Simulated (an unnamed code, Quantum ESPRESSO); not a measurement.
# Mode couplings of MgAu in the L11 ordering in a second program, part 2 of 3

Each step names its level of theory.

So far. Step 2 (Relaxing tightly for phonons): The largest force is now zero by symmetry and the largest stress component 5.8e-4 GPa. Step 3 (Ground state with pw.x): With these potentials, mesh and smearing the cell is at -0.14 GPa. The relaxed cell has a = 3.304, c = 12.418 Å (conventional setting).

The structure was built from a prototype and need not be the compound's stable phase.

## (4) Second program, linear response: Gaussian smearing of 0.2 eV

Level of this step: DFT PBE, scalar-relativistic, plane waves, GBRV ultrasoft pseudopotentials (Quantum ESPRESSO).

ph.x gives each mode's frequency and linewidth; λ of a mode follows from Gaussian double-delta sums over the k mesh, here at four widths.

ph.in reads:

```
phonons and couplings
&INPUTPH
  prefix          = 'x'
  outdir          = './tmp'
  tr2_ph          = 1.0d-15
  fildyn          = 'x.dyn'
  fildvscf        = 'dvscf'
  ldisp           = .true.
  nq1             = 2
  nq2             = 2
  nq3             = 2
  electron_phonon = 'simple'
  el_ph_ngauss    = 0
  el_ph_sigma     = 0.00734986
  el_ph_nsigma    = 4
  alpha_mix(1)    = 0.5
  amass(1)        = 196.9666
  amass(2)        = 24.305
/
```

Launch:

```
OMP_NUM_THREADS=1 mpirun -n 4 ph.x -nk 4 -in ph.in > ph.x.log
```

The program printed:

```text
[banner, memory and clock lines left out]
Program PHONON v.7.5

     ./tmp/x.save/

     IMPORTANT: XC functional enforced from input :
     Exchange-correlation= PBE
                           (   1   4   3   4   0   0   0)
     Any further DFT definition will be discarded
     Please, verify this is what you really want

     G-vector sticks info

     Check: negative core charge=   -0.000001
     Reading collected, re-writing distributed wavefunctions in ./tmp/

     Dynamical matrices for ( 2, 2, 2)  uniform grid of q-points
     (   4 q-points):
       N         xq(1)         xq(2)         xq(3)
       1   0.000000000   0.000000000   0.000000000
       2   0.219224551   0.219224551  -0.756296188
       3   0.438449101  -0.537071637  -0.537071637
       4  -0.317847087  -0.317847087  -0.317847087

     Number and degeneracy of irreps per q-point
       N         xq(1)         xq(2)         xq(3)   N irreps
       1   0.000000000   0.000000000   0.000000000       4
        1   1   2   2
       2   0.219224551   0.219224551  -0.756296188       6
     No degeneracy
       3   0.438449101  -0.537071637  -0.537071637       6
     No degeneracy
       4  -0.317847087  -0.317847087  -0.317847087       4
        1   2   1   2

     Saving dvscf to file. Distribute only q points, not irreducible representations.

     Calculation of q =    0.0000000   0.0000000   0.0000000

     phonons and couplings

     bravais-lattice index     =            0
     lattice parameter (alat)  =       8.6129  a.u.
     unit-cell volume          =     264.0393 (a.u.)^3
     number of atoms/cell      =            2
     number of atomic types    =            2
     kinetic-energy cut-off    =      52.0000  Ry
     charge density cut-off    =     416.0000  Ry
     convergence threshold     =      1.0E-15
     beta                      =       0.5000
     number of iterations used =            4
     Exchange-correlation= PBE
                           (   1   4   3   4   0   0   0)

     celldm(1)=    8.61291  celldm(2)=    0.00000  celldm(3)=    0.00000
     celldm(4)=    0.00000  celldm(5)=    0.00000  celldm(6)=    0.00000

     crystal axes: (cart. coord. in units of alat)
               a(1) = (  0.8661  0.3535  0.3535 )
               a(2) = (  0.3535  0.8661  0.3535 )
               a(3) = (  0.3535  0.3535  0.8661 )

     reciprocal axes: (cart. coord. in units 2 pi/alat)
               b(1) = (  1.5126 -0.4384 -0.4384 )
               b(2) = ( -0.4384  1.5126 -0.4384 )
               b(3) = ( -0.4384 -0.4384  1.5126 )

     Atoms inside the unit cell:

     Cartesian axes

     site n.  atom      mass           positions (alat units)
        1  Au    196.9666   tau(    1) = (    0.00000    0.00000    0.00000  )
        2  Mg     24.3050   tau(    2) = (    0.78654    0.78654    0.78654  )

     Computing dynamical matrix for
                    q = (   0.0000000   0.0000000   0.0000000 )

     13 Sym.Ops. (with q -> -q+G )

     G cutoff =  781.6881  (  37725 G-vectors)     FFT grid: ( 60, 60, 60)
     G cutoff =  390.8440  (  13373 G-vectors)  smooth grid: ( 40, 40, 40)

     number of k points=    65  Gaussian smearing, width (Ry)=  0.0147

     PseudoPot. # 1 for Au read from file:
     ./pseudo/Au.upf
     Pseudo is Ultrasoft + core correction, Zval = 11.0
     Using radial grid of  985 points,  7 beta functions with:
                l(1) =   0
                l(2) =   0
                l(3) =   1
                l(4) =   1
                l(5) =   2
                l(6) =   2
                l(7) =   3
     Q(r) pseudized with  6 coefficients,  rinner =    1.900   1.900   1.900
                                                       1.900   1.900   1.900
                                                       1.900

     PseudoPot. # 2 for Mg read from file:
     ./pseudo/Mg.upf
     Pseudo is Ultrasoft, Zval = 10.0
     Using radial grid of  821 points,  7 beta functions with:
                l(1) =   0
                l(2) =   0
                l(3) =   0
                l(4) =   1
                l(5) =   1
                l(6) =   2
                l(7) =   2
     Q(r) pseudized with  8 coefficients,  rinner =    1.200   1.200   1.200
                                                       1.200   1.200

     Mode symmetry, D_3d (-3m)  point group:

     Atomic displacements:
     There are    4 irreducible representations

     Representation     1      1 modes -  To be done

     Representation     2      1 modes -  To be done

     Representation     3      2 modes -  To be done

     Representation     4      2 modes -  To be done

     Alpha used in Ewald sum =   2.8000

     Representation #   1 mode #   1

     Self-consistent Calculation

     Pert. #  1: Fermi energy shift (Ry) =     0.0000E+00     0.0000E+00

      thresh= 1.000E-02 alpha_mix =  0.500 |ddv_scf|^2 =  1.416E-05

     Pert. #  1: Fermi energy shift (Ry) =     0.0000E+00     0.0000E+00

      thresh= 3.763E-04 alpha_mix =  0.500 |ddv_scf|^2 =  3.332E-06

     Pert. #  1: Fermi energy shift (Ry) =     0.0000E+00     0.0000E+00

      thresh= 1.825E-04 alpha_mix =  0.500 |ddv_scf|^2 =  3.785E-09

     Pert. #  1: Fermi energy shift (Ry) =     0.0000E+00     0.0000E+00

      thresh= 6.153E-06 alpha_mix =  0.500 |ddv_scf|^2 =  3.543E-10

     Pert. #  1: Fermi energy shift (Ry) =     0.0000E+00     0.0000E+00

      thresh= 1.882E-06 alpha_mix =  0.500 |ddv_scf|^2 =  9.304E-12

     Pert. #  1: Fermi energy shift (Ry) =     0.0000E+00     0.0000E+00

      thresh= 3.050E-07 alpha_mix =  0.500 |ddv_scf|^2 =  6.990E-13

     Pert. #  1: Fermi energy shift (Ry) =     0.0000E+00     0.0000E+00

      thresh= 8.361E-08 alpha_mix =  0.500 |ddv_scf|^2 =  1.451E-14

     Pert. #  1: Fermi energy shift (Ry) =     0.0000E+00     0.0000E+00

      thresh= 1.205E-08 alpha_mix =  0.500 |ddv_scf|^2 =  5.232E-16

     End of self-consistent calculation

     Convergence has been achieved

     Representation #   2 mode #   2

     Self-consistent Calculation

     Pert. #  1: Fermi energy shift (Ry) =     0.0000E+00     0.0000E+00

      thresh= 1.000E-02 alpha_mix =  0.500 |ddv_scf|^2 =  1.602E-05

     Pert. #  1: Fermi energy shift (Ry) =     0.0000E+00     0.0000E+00

      thresh= 4.002E-04 alpha_mix =  0.500 |ddv_scf|^2 =  2.249E-06

     Pert. #  1: Fermi energy shift (Ry) =     0.0000E+00     0.0000E+00

      thresh= 1.500E-04 alpha_mix =  0.500 |ddv_scf|^2 =  1.803E-07

     Pert. #  1: Fermi energy shift (Ry) =     0.0000E+00     0.0000E+00

      thresh= 4.246E-05 alpha_mix =  0.500 |ddv_scf|^2 =  3.968E-09

     Pert. #  1: Fermi energy shift (Ry) =     0.0000E+00     0.0000E+00

[...]
1.900

     PseudoPot. # 2 for Mg read from file:
     ./pseudo/Mg.upf
     Pseudo is Ultrasoft, Zval = 10.0
     Using radial grid of  821 points,  7 beta functions with:
[...]
Q(r) pseudized with  8 coefficients,  rinner =    1.200   1.200   1.200
                                                       1.200   1.200

     atomic species   valence    mass     pseudopotential
     Au               11.00   196.96660     Au( 1.00)
     Mg               10.00    24.30500     Mg( 1.00)

     12 Sym. Ops., with inversion, found

   Cartesian axes

     site n.     atom                  positions (alat units)
         1        Au     tau(   1) = (   0.0000000   0.0000000   0.0000000  )
         2        Mg     tau(   2) = (   0.7865417   0.7865417   0.7865417  )

     number of k points=   130  Gaussian smearing, width (Ry)=  0.0147

     Number of k-points >= 100: set verbosity='high' to print them.

     Dense  grid:    37725 G-vectors     FFT dimensions: (  60,  60,  60)

     Smooth grid:    13373 G-vectors     FFT dimensions: (  40,  40,  40)

     Check: negative core charge=   -0.000001

     The potential is recalculated from file :
     ./tmp/_ph0/x.q_4/x.save/charge-density

     Starting wfcs are   14 atomic +    6 random wfcs

     Band Structure Calculation
     Davidson diagonalization with overlap

     ethr =  4.76E-11,  avg # of iterations = 23.7

     End of band structure calculation

     Number of k-points >= 100: set verbosity='high' to print the bands.

     the Fermi energy is     9.7864 ev

     Writing config to output data dir ./tmp/_ph0/x.q_4/x.save/ :
     XML data file

     phonons and couplings

     bravais-lattice index     =            0
     lattice parameter (alat)  =       8.6129  a.u.
     unit-cell volume          =     264.0393 (a.u.)^3
     number of atoms/cell      =            2
     number of atomic types    =            2
     kinetic-energy cut-off    =      52.0000  Ry
     charge density cut-off    =     416.0000  Ry
     convergence threshold     =      1.0E-15
     beta                      =       0.5000
     number of iterations used =            4
     Exchange-correlation= PBE
                           (   1   4   3   4   0   0   0)

     celldm(1)=    8.61291  celldm(2)=    0.00000  celldm(3)=    0.00000
     celldm(4)=    0.00000  celldm(5)=    0.00000  celldm(6)=    0.00000

     crystal axes: (cart. coord. in units of alat)
               a(1) = (  0.8661  0.3535  0.3535 )
               a(2) = (  0.3535  0.8661  0.3535 )
               a(3) = (  0.3535  0.3535  0.8661 )

     reciprocal axes: (cart. coord. in units 2 pi/alat)
               b(1) = (  1.5126 -0.4384 -0.4384 )
               b(2) = ( -0.4384  1.5126 -0.4384 )
               b(3) = ( -0.4384 -0.4384  1.5126 )

     Atoms inside the unit cell:

     Cartesian axes

     site n.  atom      mass           positions (alat units)
        1  Au    196.9666   tau(    1) = (    0.00000    0.00000    0.00000  )
        2  Mg     24.3050   tau(    2) = (    0.78654    0.78654    0.78654  )

     Computing dynamical matrix for
                    q = (  -0.3178471  -0.3178471  -0.3178471 )

     13 Sym.Ops. (with q -> -q+G )

     G cutoff =  781.6881  (  37725 G-vectors)     FFT grid: ( 60, 60, 60)
     G cutoff =  390.8440  (  13373 G-vectors)  smooth grid: ( 40, 40, 40)

     number of k points=   130  Gaussian smearing, width (Ry)=  0.0147

     PseudoPot. # 1 for Au read from file:
     ./pseudo/Au.upf
     Pseudo is Ultrasoft + core correction, Zval = 11.0
     Using radial grid of  985 points,  7 beta functions with:
[...]
l(7) =   3
     Q(r) pseudized with  6 coefficients,  rinner =    1.900   1.900   1.900
                                                       1.900   1.900   1.900
                                                       1.900

     PseudoPot. # 2 for Mg read from file:
     ./pseudo/Mg.upf
     Pseudo is Ultrasoft, Zval = 10.0
     Using radial grid of  821 points,  7 beta functions with:
                l(1) =   0
                l(2) =   0
                l(3) =   0
                l(4) =   1
                l(5) =   1
                l(6) =   2
                l(7) =   2
     Q(r) pseudized with  8 coefficients,  rinner =    1.200   1.200   1.200
                                                       1.200   1.200

     Mode symmetry, D_3d (-3m)  point group:

     Atomic displacements:
     There are    4 irreducible representations

     Representation     1      1 modes -  To be done

     Representation     2      2 modes -  To be done

     Representation     3      1 modes -  To be done

     Representation     4      2 modes -  To be done

     Alpha used in Ewald sum =   2.8000

     Representation #   1 mode #   1

     Self-consistent Calculation

[...]
End of self-consistent calculation

     Convergence has been achieved

     Representation #   2 modes #   2   3

     Self-consistent Calculation

[...]
End of self-consistent calculation

     Convergence has been achieved

     Representation #   3 mode #   4

     Self-consistent Calculation

[...]
thresh= 9.363E-09 alpha_mix =  0.500 |ddv_scf|^2 =  1.000E-16

     End of self-consistent calculation

     Convergence has been achieved

     Representation #   4 modes #   5   6

     Self-consistent Calculation

      thresh= 1.000E-02 alpha_mix =  0.500 |ddv_scf|^2 =  5.117E-07

      thresh= 7.154E-05 alpha_mix =  0.500 |ddv_scf|^2 =  8.989E-09

      thresh= 9.481E-06 alpha_mix =  0.500 |ddv_scf|^2 =  6.920E-10

      thresh= 2.631E-06 alpha_mix =  0.500 |ddv_scf|^2 =  1.583E-11

      thresh= 3.978E-07 alpha_mix =  0.500 |ddv_scf|^2 =  1.556E-13

      thresh= 3.944E-08 alpha_mix =  0.500 |ddv_scf|^2 =  1.889E-14

      thresh= 1.374E-08 alpha_mix =  0.500 |ddv_scf|^2 =  1.267E-16

     End of self-consistent calculation

     Convergence has been achieved

     Number of q in the star =    1
     List of q in the star:
          1  -0.317847087  -0.317847087  -0.317847087

     Diagonalizing the dynamical matrix

     q = (   -0.317847087  -0.317847087  -0.317847087 )

 **************************************************************************
     freq (    1) =       1.415150 [THz] =      47.204338 [cm-1]
     freq (    2) =       1.415150 [THz] =      47.204338 [cm-1]
     freq (    3) =       2.550007 [THz] =      85.059069 [cm-1]
     freq (    4) =       4.564764 [THz] =     152.264150 [cm-1]
     freq (    5) =       4.564764 [THz] =     152.264150 [cm-1]
     freq (    6) =       7.657817 [THz] =     255.437269 [cm-1]
 **************************************************************************

     Mode symmetry, D_3d (-3m)  point group:

     freq (   1-   2) =         47.2  [cm-1]   --> E_u  L_3'
     freq (   3-   3) =         85.1  [cm-1]   --> A_2u L_2'
     freq (   4-   5) =        152.3  [cm-1]   --> E_g  L_3
     freq (   6-   6) =        255.4  [cm-1]   --> A_1g L_1

     Gaussian Broadening:   0.007 Ry, ngauss=   0
     DOS =  3.828760 states/spin/Ry/Unit Cell at Ef=  9.785094 eV
     double delta at Ef =  3.462756
[...]
Gaussian Broadening:   0.015 Ry, ngauss=   0
     DOS =  5.320686 states/spin/Ry/Unit Cell at Ef=  9.786404 eV
     double delta at Ef = 55.001965
[...]
Gaussian Broadening:   0.022 Ry, ngauss=   0
     DOS =  5.386757 states/spin/Ry/Unit Cell at Ef=  9.786835 eV
     double delta at Ef = 67.954316
[...]
lambda(    5)=  0.0016   gamma=    0.17 GHz
     lambda(    6)=  0.0853   gamma=   25.74 GHz

     Gaussian Broadening:   0.029 Ry, ngauss=   0
     DOS =  5.127789 states/spin/Ry/Unit Cell at Ef=  9.790109 eV
     double delta at Ef = 63.800743
     lambda(    1)=  0.1096   gamma=    1.07 GHz
     lambda(    2)=  0.1096   gamma=    1.07 GHz
     lambda(    3)=  0.0074   gamma=    0.24 GHz
     lambda(    4)=  0.0019   gamma=    0.20 GHz
     lambda(    5)=  0.0019   gamma=    0.20 GHz
     lambda(    6)=  0.0773   gamma=   22.19 GHz
```

This step gave:

```
highest frequency, solved or plainly interpolated : 255.4 cm⁻¹
```

[end of part 2 of 3]

[Logs are printed without paths, hosts, clocks, repeated set-up lines and the standing remarks that a program may print on its own settings, such as how far it seeks lower states.]

[Hosts, paths, dates, database ids (printed as entryN), source tags and the programs' standing remarks are cut or masked in the printed files.]
